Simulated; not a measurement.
**SnS2 monolayer (1T) under uniaxial strain along a, the zigzag direction, with the width clamped**

Wanted: the shifts of the zone-centre modes of SnS2 monolayer (1T) with strain.

Main program and level: unnamed code; DFT PBE, scalar-relativistic, plane waves, PAW; PAW set soft_1.

Most raw output is cut from this account.

### 1. Set-up

The cell holds 3 atoms: 1 Sn and 2 S. Its edges and angles: a = 3.670 Å, b = 3.670 Å, c = 29.504 Å, α = 90.0°, β = 90.0°, γ = 120.0°. Vacuum lies along c. The height across the vacuum is the one that the program set for its solve, not the one typed.

### 2. A rough relaxation first

The start is far from rest, so a relaxation with loose tolerances brings it close first. The program lengthens the typed cell of 20.0 Å along the normal to 29.5 Å, as its cut-off of the electrostatics needs, and moves no atom.

input.yaml reads:

```yaml
crystal:
  lattice:
    - [3.67, 0.0, 0.0]
    - [-1.835, 3.17831, 0.0]
    - [0.0, 0.0, 20.0]
  atoms:
    - { symbol: Sn, position: [0.0, 0.0, 0.5] }
    - { symbol: S, position: [0.333333, 0.666667, 0.5713] }
    - { symbol: S, position: [0.666667, 0.333333, 0.4287] }
  periodic: [true, true, false]
kpoints:
  mp_grid: { grid: [6, 6, 1] }
hamiltonian:
  xc: pbe
  pseudopotentials: { kind: paw, paw: { folder: soft_1 } }
scf:
  occupations: { method: gaussian, width: 0.1 }
output:
  forces: true
  stress: true
  eigenvalues: true
relax:
  adjacent_minimum: "off"
  f_tol: 0.05
  max_steps: 80
  cell: { stress_2d_tol: 0.02 }
```

Run with:

```console
$ dft run input.yaml --threads 4 --pin off --max-ram 16384MiB --backend cpu --events-out ev --progress --plain --runs-dir out
```

Wall time 5.2 s (4 threads of Arm Neoverse V2, shared host); peak memory 0.55 GiB.

Step by step:

```
step  energy less that of the first step (eV)  largest force component (eV/Å)  volume (Å³)
   1                                   0.0000                          0.6907       344.15
   2                                   0.0061                          0.6919       343.68
   3                                  -0.0475                          0.0273       348.68
   4                                  -0.0479                          0.0041       349.83
   5                                  -0.0480                          0.0001       350.34
  6*                                  -0.0481                          0.0001       350.34
```

Relaxation steps marked * repeat the geometry before them on a plane-wave basis chosen anew for their cell, so energy and pressure can jump there. Relaxation step 2 was tried and not accepted.

The run keeps the 12 symmetry operations that it works with, so distortions that break them were not tested.

```
cell as run  before  after  change
      a (Å)   3.670  3.703  +0.9 %
      b (Å)   3.670  3.703  +0.9 %
```

The atoms that moved most (Å, along periodic axes as changes of fractional coordinates times the final cell, across vacuum about the mean position):

```
atom     dx     dy      dz  length
  S3  0.000  0.000  -0.051   0.051
  S2  0.000  0.000   0.051   0.051
```

The relaxed structure:

```xyz
3
Lattice="3.7029 0.0000 0.0000 -1.8514 3.2068 0.0000 0.0000 0.0000 29.5040" Properties=species:S:1:pos:R:3
Sn    0.0000    0.0000   10.0000
S     0.0000    2.1379   11.4774
S     1.8514    1.0689    8.5226
```

Numbers from this step:

| Property | Result |
| --- | --- |
| gap on the k-mesh | 1.574 eV |
| area per atom | 3.958 Å² |

The relaxation ends with a largest force component of 7.5e-5 eV/Å.

### 3. Relaxation

Harmonic phonons are second derivatives at a point where the forces vanish, and they are wanted at zero stress, so atoms and cell are relaxed first.

input.yaml reads:

```yaml
crystal:
  lattice:
    - [3.7028723551, 0.0, 0.0]
    - [-1.8514361776, 3.2067815265, 0.0]
    - [0.0, 0.0, 29.504]
  atoms:
    - { symbol: Sn, position: [0.0, 0.0, 0.3389370933] }
    - { symbol: S, position: [0.3333333333, 0.6666666667, 0.3890131407] }
    - { symbol: S, position: [0.6666666667, 0.3333333333, 0.2888610458] }
  periodic: [true, true, false]
kpoints:
  mp_grid: { grid: [9, 9, 1] }
hamiltonian:
  xc: pbe
  pseudopotentials: { kind: paw, paw: { folder: soft_1 } }
scf:
  occupations: { method: gaussian, width: 0.02 }
output:
  forces: true
  stress: true
  eigenvalues: true
  write_density: true
  write_potential: true
  elf: true
  volumetric_format: npy
relax:
  adjacent_minimum: "off"
  f_tol: 0.005
  max_steps: 80
  cell: { stress_2d_tol: 0.02 }
```

It took 6.3 s on 4 threads; peak memory 0.61 GiB; 23 s of CPU time.

Little changed from the start: no atom moved by 0.005 Å and no cell edge by 0.1 %.

This step gave:

```yaml
gap_on_the_k_mesh: 1.637 eV
area_per_atom: 3.956 Å²
```

ELF in the ac plane at fractional y = 0.000, with atoms of Sn within 0.2 Å of it. It is the smooth field of the valence electrons, not physical close to the nuclei.

Values, 24 rows by 14 columns, each cell a mean:
```
0.00 0.00 0.00 0.00 0.00 0.00 0.00 0.00 0.00 0.00 0.00 0.00 0.00 0.00
0.00 0.00 0.00 0.00 0.00 0.00 0.00 0.00 0.00 0.00 0.00 0.00 0.00 0.00
0.00 0.00 0.00 0.00 0.00 0.00 0.00 0.00 0.00 0.00 0.00 0.00 0.00 0.00
0.00 0.00 0.00 0.00 0.00 0.00 0.00 0.00 0.00 0.00 0.00 0.00 0.00 0.00
0.00 0.00 0.00 0.00 0.00 0.00 0.00 0.00 0.00 0.00 0.00 0.00 0.00 0.00
0.00 0.00 0.00 0.00 0.00 0.00 0.00 0.00 0.00 0.00 0.00 0.00 0.00 0.00
0.00 0.00 0.00 0.00 0.00 0.00 0.00 0.00 0.00 0.00 0.00 0.00 0.00 0.00
0.00 0.00 0.00 0.00 0.00 0.00 0.00 0.00 0.00 0.00 0.00 0.00 0.00 0.00
0.00 0.00 0.00 0.00 0.00 0.00 0.00 0.00 0.00 0.00 0.00 0.00 0.00 0.00
0.00 0.00 0.00 0.00 0.00 0.00 0.00 0.00 0.00 0.00 0.00 0.00 0.00 0.00
0.00 0.00 0.00 0.00 0.00 0.00 0.00 0.00 0.00 0.00 0.00 0.00 0.00 0.00
0.00 0.00 0.00 0.00 0.00 0.00 0.00 0.00 0.00 0.00 0.00 0.00 0.00 0.00
0.00 0.00 0.00 0.00 0.01 0.02 0.03 0.03 0.03 0.02 0.01 0.00 0.00 0.00
0.01 0.01 0.03 0.09 0.21 0.35 0.44 0.47 0.42 0.31 0.18 0.06 0.02 0.01
0.12 0.13 0.18 0.33 0.52 0.66 0.72 0.73 0.71 0.63 0.48 0.27 0.16 0.13
0.07 0.09 0.15 0.25 0.29 0.32 0.30 0.29 0.31 0.31 0.28 0.23 0.13 0.08
0.15 0.17 0.22 0.31 0.42 0.51 0.54 0.54 0.53 0.49 0.39 0.28 0.21 0.16
0.04 0.05 0.09 0.24 0.44 0.61 0.69 0.71 0.67 0.57 0.39 0.18 0.08 0.04
0.00 0.00 0.01 0.03 0.07 0.14 0.20 0.21 0.18 0.12 0.06 0.02 0.01 0.00
0.00 0.00 0.00 0.00 0.00 0.00 0.00 0.01 0.00 0.00 0.00 0.00 0.00 0.00
0.00 0.00 0.00 0.00 0.00 0.00 0.00 0.00 0.00 0.00 0.00 0.00 0.00 0.00
0.00 0.00 0.00 0.00 0.00 0.00 0.00 0.00 0.00 0.00 0.00 0.00 0.00 0.00
0.00 0.00 0.00 0.00 0.00 0.00 0.00 0.00 0.00 0.00 0.00 0.00 0.00 0.00
0.00 0.00 0.00 0.00 0.00 0.00 0.00 0.00 0.00 0.00 0.00 0.00 0.00 0.00
```
Columns run along a (3.7 Å), rows up along c (29.5 Å). Atoms in or near the plane, at fractional coordinates: Sn at (0.00, 0.34).

Electrostatic potential energy in the ac plane at fractional y = 0.000, with atoms of Sn within 0.2 Å of it. With pseudopotentials it is smooth inside the atoms' cores, unlike the true potential.

Ten even steps from '_' (-13 eV) to '@' (0 eV), each cell a mean:
```
@@@@@@@@@@@@@@@@@@@@@@@@@@@@
@@@@@@@@@@@@@@@@@@@@@@@@@@@@
@@@@@@@@@@@@@@@@@@@@@@@@@@@@
@@@@@@@@@@@@@@@@@@@@@@@@@@@@
@@@@@@@@@@@@@@@@@@@@@@@@@@@@
@@@@@@@@@@@@@@@@@@@@@@@@@@@@
@@@@@@@@@@@@@@@@@@@@@@@@@@@@
@@@@@@@@@@@@@@@@@@@@@@@@@@@@
@@@@@@@@@@@@@@@@@@@@@@@@@@@@
@@@@@@@@@@@@@@@@@@@@@@@@@@@@
@@@@@@@@@@@@@@@@@@@@@@@@@@@@
@@@@@@@@@@@@@@@@@@@@@@@@@@@@
@@@@@@@@@@@@@@@@@@@@@@@@@@@@
@@@@@@@@@@@@@@@@@@@@@@@@@@@@
++++****##**++++++**##****++
++--____..==******==..____--
......::==++++++++++--::....
%%%%%%%%%%####**####%%%%%%%%
@@@@@@@@@@@@@@@@@@@@@@@@@@@@
@@@@@@@@@@@@@@@@@@@@@@@@@@@@
@@@@@@@@@@@@@@@@@@@@@@@@@@@@
@@@@@@@@@@@@@@@@@@@@@@@@@@@@
@@@@@@@@@@@@@@@@@@@@@@@@@@@@
@@@@@@@@@@@@@@@@@@@@@@@@@@@@
```
Columns run along a (3.7 Å; values clipped at the 3rd and 97th percentile), rows up along c (29.5 Å). Atoms in or near the plane, at fractional coordinates: Sn at (0.00, 0.34).

Valence density in the ac plane at fractional y = 0.000, with atoms of Sn within 0.2 Å of it. It is the smooth field of the valence electrons, not physical close to the nuclei.

Values in units of 1e0 e/Å³, 24 rows by 14 columns, each cell a mean:
```
0.0 0.0 0.0 0.0 0.0 0.0 0.0 0.0 0.0 0.0 0.0 0.0 0.0 0.0
0.0 0.0 0.0 0.0 0.0 0.0 0.0 0.0 0.0 0.0 0.0 0.0 0.0 0.0
0.0 0.0 0.0 0.0 0.0 0.0 0.0 0.0 0.0 0.0 0.0 0.0 0.0 0.0
0.0 0.0 0.0 0.0 0.0 0.0 0.0 0.0 0.0 0.0 0.0 0.0 0.0 0.0
0.0 0.0 0.0 0.0 0.0 0.0 0.0 0.0 0.0 0.0 0.0 0.0 0.0 0.0
0.0 0.0 0.0 0.0 0.0 0.0 0.0 0.0 0.0 0.0 0.0 0.0 0.0 0.0
0.0 0.0 0.0 0.0 0.0 0.0 0.0 0.0 0.0 0.0 0.0 0.0 0.0 0.0
0.0 0.0 0.0 0.0 0.0 0.0 0.0 0.0 0.0 0.0 0.0 0.0 0.0 0.0
0.0 0.0 0.0 0.0 0.0 0.0 0.0 0.0 0.0 0.0 0.0 0.0 0.0 0.0
0.0 0.0 0.0 0.0 0.0 0.0 0.0 0.0 0.0 0.0 0.0 0.0 0.0 0.0
0.0 0.0 0.0 0.0 0.0 0.0 0.0 0.0 0.0 0.0 0.0 0.0 0.0 0.0
0.0 0.0 0.0 0.0 0.0 0.0 0.0 0.0 0.0 0.0 0.0 0.0 0.0 0.0
0.0 0.0 0.0 0.0 0.0 0.0 0.0 0.0 0.0 0.0 0.0 0.0 0.0 0.0
0.0 0.0 0.0 0.0 0.0 0.0 0.0 0.1 0.0 0.0 0.0 0.0 0.0 0.0
0.1 0.1 0.1 0.1 0.2 0.2 0.3 0.3 0.3 0.2 0.2 0.1 0.1 0.1
7.2 5.5 2.7 0.7 0.3 0.2 0.2 0.2 0.2 0.2 0.3 1.1 3.3 6.0
2.4 1.8 0.9 0.4 0.3 0.3 0.3 0.3 0.3 0.3 0.3 0.5 1.1 2.0
0.0 0.0 0.0 0.1 0.1 0.1 0.2 0.2 0.2 0.1 0.1 0.1 0.0 0.0
0.0 0.0 0.0 0.0 0.0 0.0 0.0 0.0 0.0 0.0 0.0 0.0 0.0 0.0
0.0 0.0 0.0 0.0 0.0 0.0 0.0 0.0 0.0 0.0 0.0 0.0 0.0 0.0
0.0 0.0 0.0 0.0 0.0 0.0 0.0 0.0 0.0 0.0 0.0 0.0 0.0 0.0
0.0 0.0 0.0 0.0 0.0 0.0 0.0 0.0 0.0 0.0 0.0 0.0 0.0 0.0
0.0 0.0 0.0 0.0 0.0 0.0 0.0 0.0 0.0 0.0 0.0 0.0 0.0 0.0
0.0 0.0 0.0 0.0 0.0 0.0 0.0 0.0 0.0 0.0 0.0 0.0 0.0 0.0
```
Columns run along a (3.7 Å), rows up along c (29.5 Å). Atoms in or near the plane, at fractional coordinates: Sn at (0.00, 0.34).

### 4. Tight relaxation

Phonons need small forces and stress, so the relaxation is finished with tight tolerances on 9×9×1 k points.

input.yaml, the sections that differ from step 3:

```yaml
crystal:
  lattice:
    - [3.7018951047, 0.0, 0.0]
    - [-1.8509475524, 3.2059352028, 0.0]
    - [0.0, 0.0, 29.504]
  atoms:
    - { symbol: Sn, position: [0.0, 0.0, 0.3389370933] }
    - { symbol: S, position: [0.3333333333, 0.6666666667, 0.3890436592] }
    - { symbol: S, position: [0.6666666667, 0.3333333333, 0.2888305273] }
  periodic: [true, true, false]
scf:
  occupations: { method: fixed }
relax:
  adjacent_minimum: "off"
  f_tol: 0.001
  max_steps: 60
  cell: { stress_2d_tol: 0.002 }
# kpoints, hamiltonian, output: as in step 3
```

Elapsed: 4.7 s, on 4 threads; peak memory 0.6 GiB; 17 s of CPU time.

Little changed from the start: no atom moved by 0.005 Å and no cell edge by 0.1 %.

This step gave:

* area per atom: 3.955 Å²

Electrostatic potential energy in the ac plane at fractional y = 0.000, with atoms of Sn within 0.2 Å of it. With pseudopotentials it is smooth inside the atoms' cores, unlike the true potential.

Ten even steps from '_' (-13 eV) to '@' (0 eV), each cell a mean:
```
@@@@@@@@@@@@@@@@@@@@@@@@@@@@
@@@@@@@@@@@@@@@@@@@@@@@@@@@@
@@@@@@@@@@@@@@@@@@@@@@@@@@@@
@@@@@@@@@@@@@@@@@@@@@@@@@@@@
@@@@@@@@@@@@@@@@@@@@@@@@@@@@
@@@@@@@@@@@@@@@@@@@@@@@@@@@@
@@@@@@@@@@@@@@@@@@@@@@@@@@@@
@@@@@@@@@@@@@@@@@@@@@@@@@@@@
@@@@@@@@@@@@@@@@@@@@@@@@@@@@
@@@@@@@@@@@@@@@@@@@@@@@@@@@@
@@@@@@@@@@@@@@@@@@@@@@@@@@@@
@@@@@@@@@@@@@@@@@@@@@@@@@@@@
@@@@@@@@@@@@@@@@@@@@@@@@@@@@
@@@@@@@@@@@@@@@@@@@@@@@@@@@@
++++********++++++**##****++
++--____..==******==..____--
......::==++++++++++--::....
%%%%%%%%%%####**####%%%%%%%%
@@@@@@@@@@@@@@@@@@@@@@@@@@@@
@@@@@@@@@@@@@@@@@@@@@@@@@@@@
@@@@@@@@@@@@@@@@@@@@@@@@@@@@
@@@@@@@@@@@@@@@@@@@@@@@@@@@@
@@@@@@@@@@@@@@@@@@@@@@@@@@@@
@@@@@@@@@@@@@@@@@@@@@@@@@@@@
```
Columns run along a (3.7 Å; values clipped at the 3rd and 97th percentile), rows up along c (29.5 Å). Atoms in or near the plane, at fractional coordinates: Sn at (0.00, 0.34).

Valence density in the ac plane at fractional y = 0.000, with atoms of Sn within 0.2 Å of it. It is the smooth field of the valence electrons, not physical close to the nuclei.

Ten steps, logarithmic in the rise over the least value, from '_' (0.00 × 1e0 e/Å³) to '@' (7.23 × 1e0 e/Å³), each cell a mean:
```
____________________________
____________________________
____________________________
____________________________
____________________________
____________________________
____________________________
____________________________
____________________________
____________________________
____________________________
____________________________
____________________________
____________......__________
::::::::::----------::::::::
@@@@##++--::::::::----**%%@@
####++----------------==**##
____......::::::::::......__
____________________________
____________________________
____________________________
____________________________
____________________________
____________________________
```
Columns run along a (3.7 Å), rows up along c (29.5 Å). Atoms in or near the plane, at fractional coordinates: Sn at (0.00, 0.34).

ELF in the ac plane at fractional y = 0.000, with atoms of Sn within 0.2 Å of it. It is the smooth field of the valence electrons, not physical close to the nuclei.

Ten even steps from '_' (0.00) to '@' (0.73), each cell a mean:
```
____________________________
____________________________
____________________________
____________________________
____________________________
____________________________
____________________________
____________________________
____________________________
____________________________
____________________________
____________________________
____________________________
______..::==****++==::______
....::==##@@@@@@@@%%**--::..
__..::----====--====----....
::::--==++**######**++--::::
____..--++%%@@@@@@##++::..__
__________..::::::..________
____________________________
____________________________
____________________________
____________________________
____________________________
```
Columns run along a (3.7 Å), rows up along c (29.5 Å). Atoms in or near the plane, at fractional coordinates: Sn at (0.00, 0.34).

The largest force component left is 0.13 meV/Å, within the tolerances set.

### 5. Zone-centre response at rest

The force constants come from the linear response of the density to a displacement.

The modes at rest are the reference of the series.

input.yaml, the sections that differ from step 4:

```yaml
crystal:
  lattice:
    - [3.7014757281, 0.0, 0.0]
    - [-1.8507378641, 3.205572012, 0.0]
    - [0.0, 0.0, 29.504]
  atoms:
    - { symbol: Sn, position: [0.0, 0.0, 0.3389370933] }
    - { symbol: S, position: [0.3333333333, 0.6666666667, 0.3890449695] }
    - { symbol: S, position: [0.6666666667, 0.3333333333, 0.288829217] }
  periodic: [true, true, false]
output:
  eigenvalues: true
phonons:
  method: dfpt
# kpoints, hamiltonian, scf: as in step 4
# relax: removed
```

Wall time 28 s (4 threads); peak memory 0.97 GiB; 1.7 min of CPU time.

Numbers from this step:

| Property | Result |
| --- | --- |
| sum-rule residual before enforcement | 2.04e-4 eV/Å² |
| point group | -3m |
| highest optical mode at the zone centre (no LO-TO term) | 343.1 cm⁻¹ |
| lowest optical zone-centre mode | 187.2 cm⁻¹ |

Without the LO-TO term. Patterns of degenerate modes are one choice out of their space. Modes at Γ, with each element's share of the kinetic energy:

```
mode  frequency (cm⁻¹)  symmetry  Sn %  S %
   1               0.0  acoustic    65   35
   2               0.0  acoustic    65   35
   3               0.0  acoustic    65   35
   4             187.2        Eg     0  100
   5             187.2        Eg     0  100
   6             193.9        Eu    35   65
   7             193.9        Eu    35   65
   8             294.9       A1g     0  100
   9             343.1       A2u    35   65
```

Displacements in mode 4 (187.2 cm⁻¹), the largest set to 1:
```
Sn1  0.00  0.00  0.00
S2   0.00 -1.00  0.00
S3   0.00  1.00  0.00
```

Displacements in mode 9 (343.1 cm⁻¹), the largest set to 1:
```
Sn1  0.00  0.00  0.54
S2   0.00  0.00 -1.00
S3   0.00  0.00 -1.00
```

Before it was imposed, the acoustic sum rule was missed by 2.0e-4 eV/Å². Small misses are needed for a sound result but don't prove that mesh and cutoff are converged. The lowest optical mode is real, 187 cm⁻¹.

### 6. A member of the series: uniaxial strain of +5 % along a, the zigzag direction, with the width clamped

The cell takes a uniaxial strain of +5 % along a, the zigzag direction, with the width clamped. The cell is held, and the atoms relax in it.

input.yaml, the sections that differ from step 5:

```yaml
crystal:
  lattice:
    - [3.8865495146, 0.0, 0.0]
    - [-1.9432747573, 3.205572012, 0.0]
    - [0.0, 0.0, 29.504]
  atoms:
    - { symbol: Sn, position: [0.0, 0.0, 0.3389370933] }
    - { symbol: S, position: [0.3328466091, 0.6656932183, 0.3881843761] }
    - { symbol: S, position: [0.6671533909, 0.3343067817, 0.2896898105] }
  periodic: [true, true, false]
output:
  forces: true
  stress: true
  eigenvalues: true
relax:
  adjacent_minimum: "off"
  f_tol: 0.001
  max_steps: 60
# kpoints, hamiltonian, scf: as in step 5
# phonons: removed
```

It took 9 s on 4 threads; peak memory 0.65 GiB; 34 s of CPU time.

Step by step:

```
step  energy less that of the first step (eV)  largest force component (eV/Å)
   1                                   0.0000                          0.0586
   2                                   0.0004                          0.0872
   3                                  -0.0004                          0.0046
   4                                  -0.0004                          0.0002
```

Relaxation step 2 was tried and not accepted.

The run keeps the 4 symmetry operations that it works with, so distortions that break them were not tested.

Final coordinates:

```
Sn S
1.0
     3.88655    0.00000    0.00000
    -1.94327    3.20557    0.00000
     0.00000    0.00000   29.50400
Sn S
1 2
Direct
  0.00000 0.00000 0.33894
  0.33254 0.66508 0.38797
  0.66746 0.33492 0.28990
```

This step gave:

```yaml
gap_on_the_k_mesh: 1.444 eV
area_per_atom: 4.153 Å²
```

The largest force component left is 0.18 meV/Å.

(Continued in part 2 of 2.)

[Logs are printed without paths, hosts, clocks, repeated set-up lines and the standing remarks that a program may print on its own settings, such as how far it seeks lower states.]

[Hosts, paths, dates, database ids (printed as entryN), source tags and the programs' standing remarks are cut or masked in the printed files.]
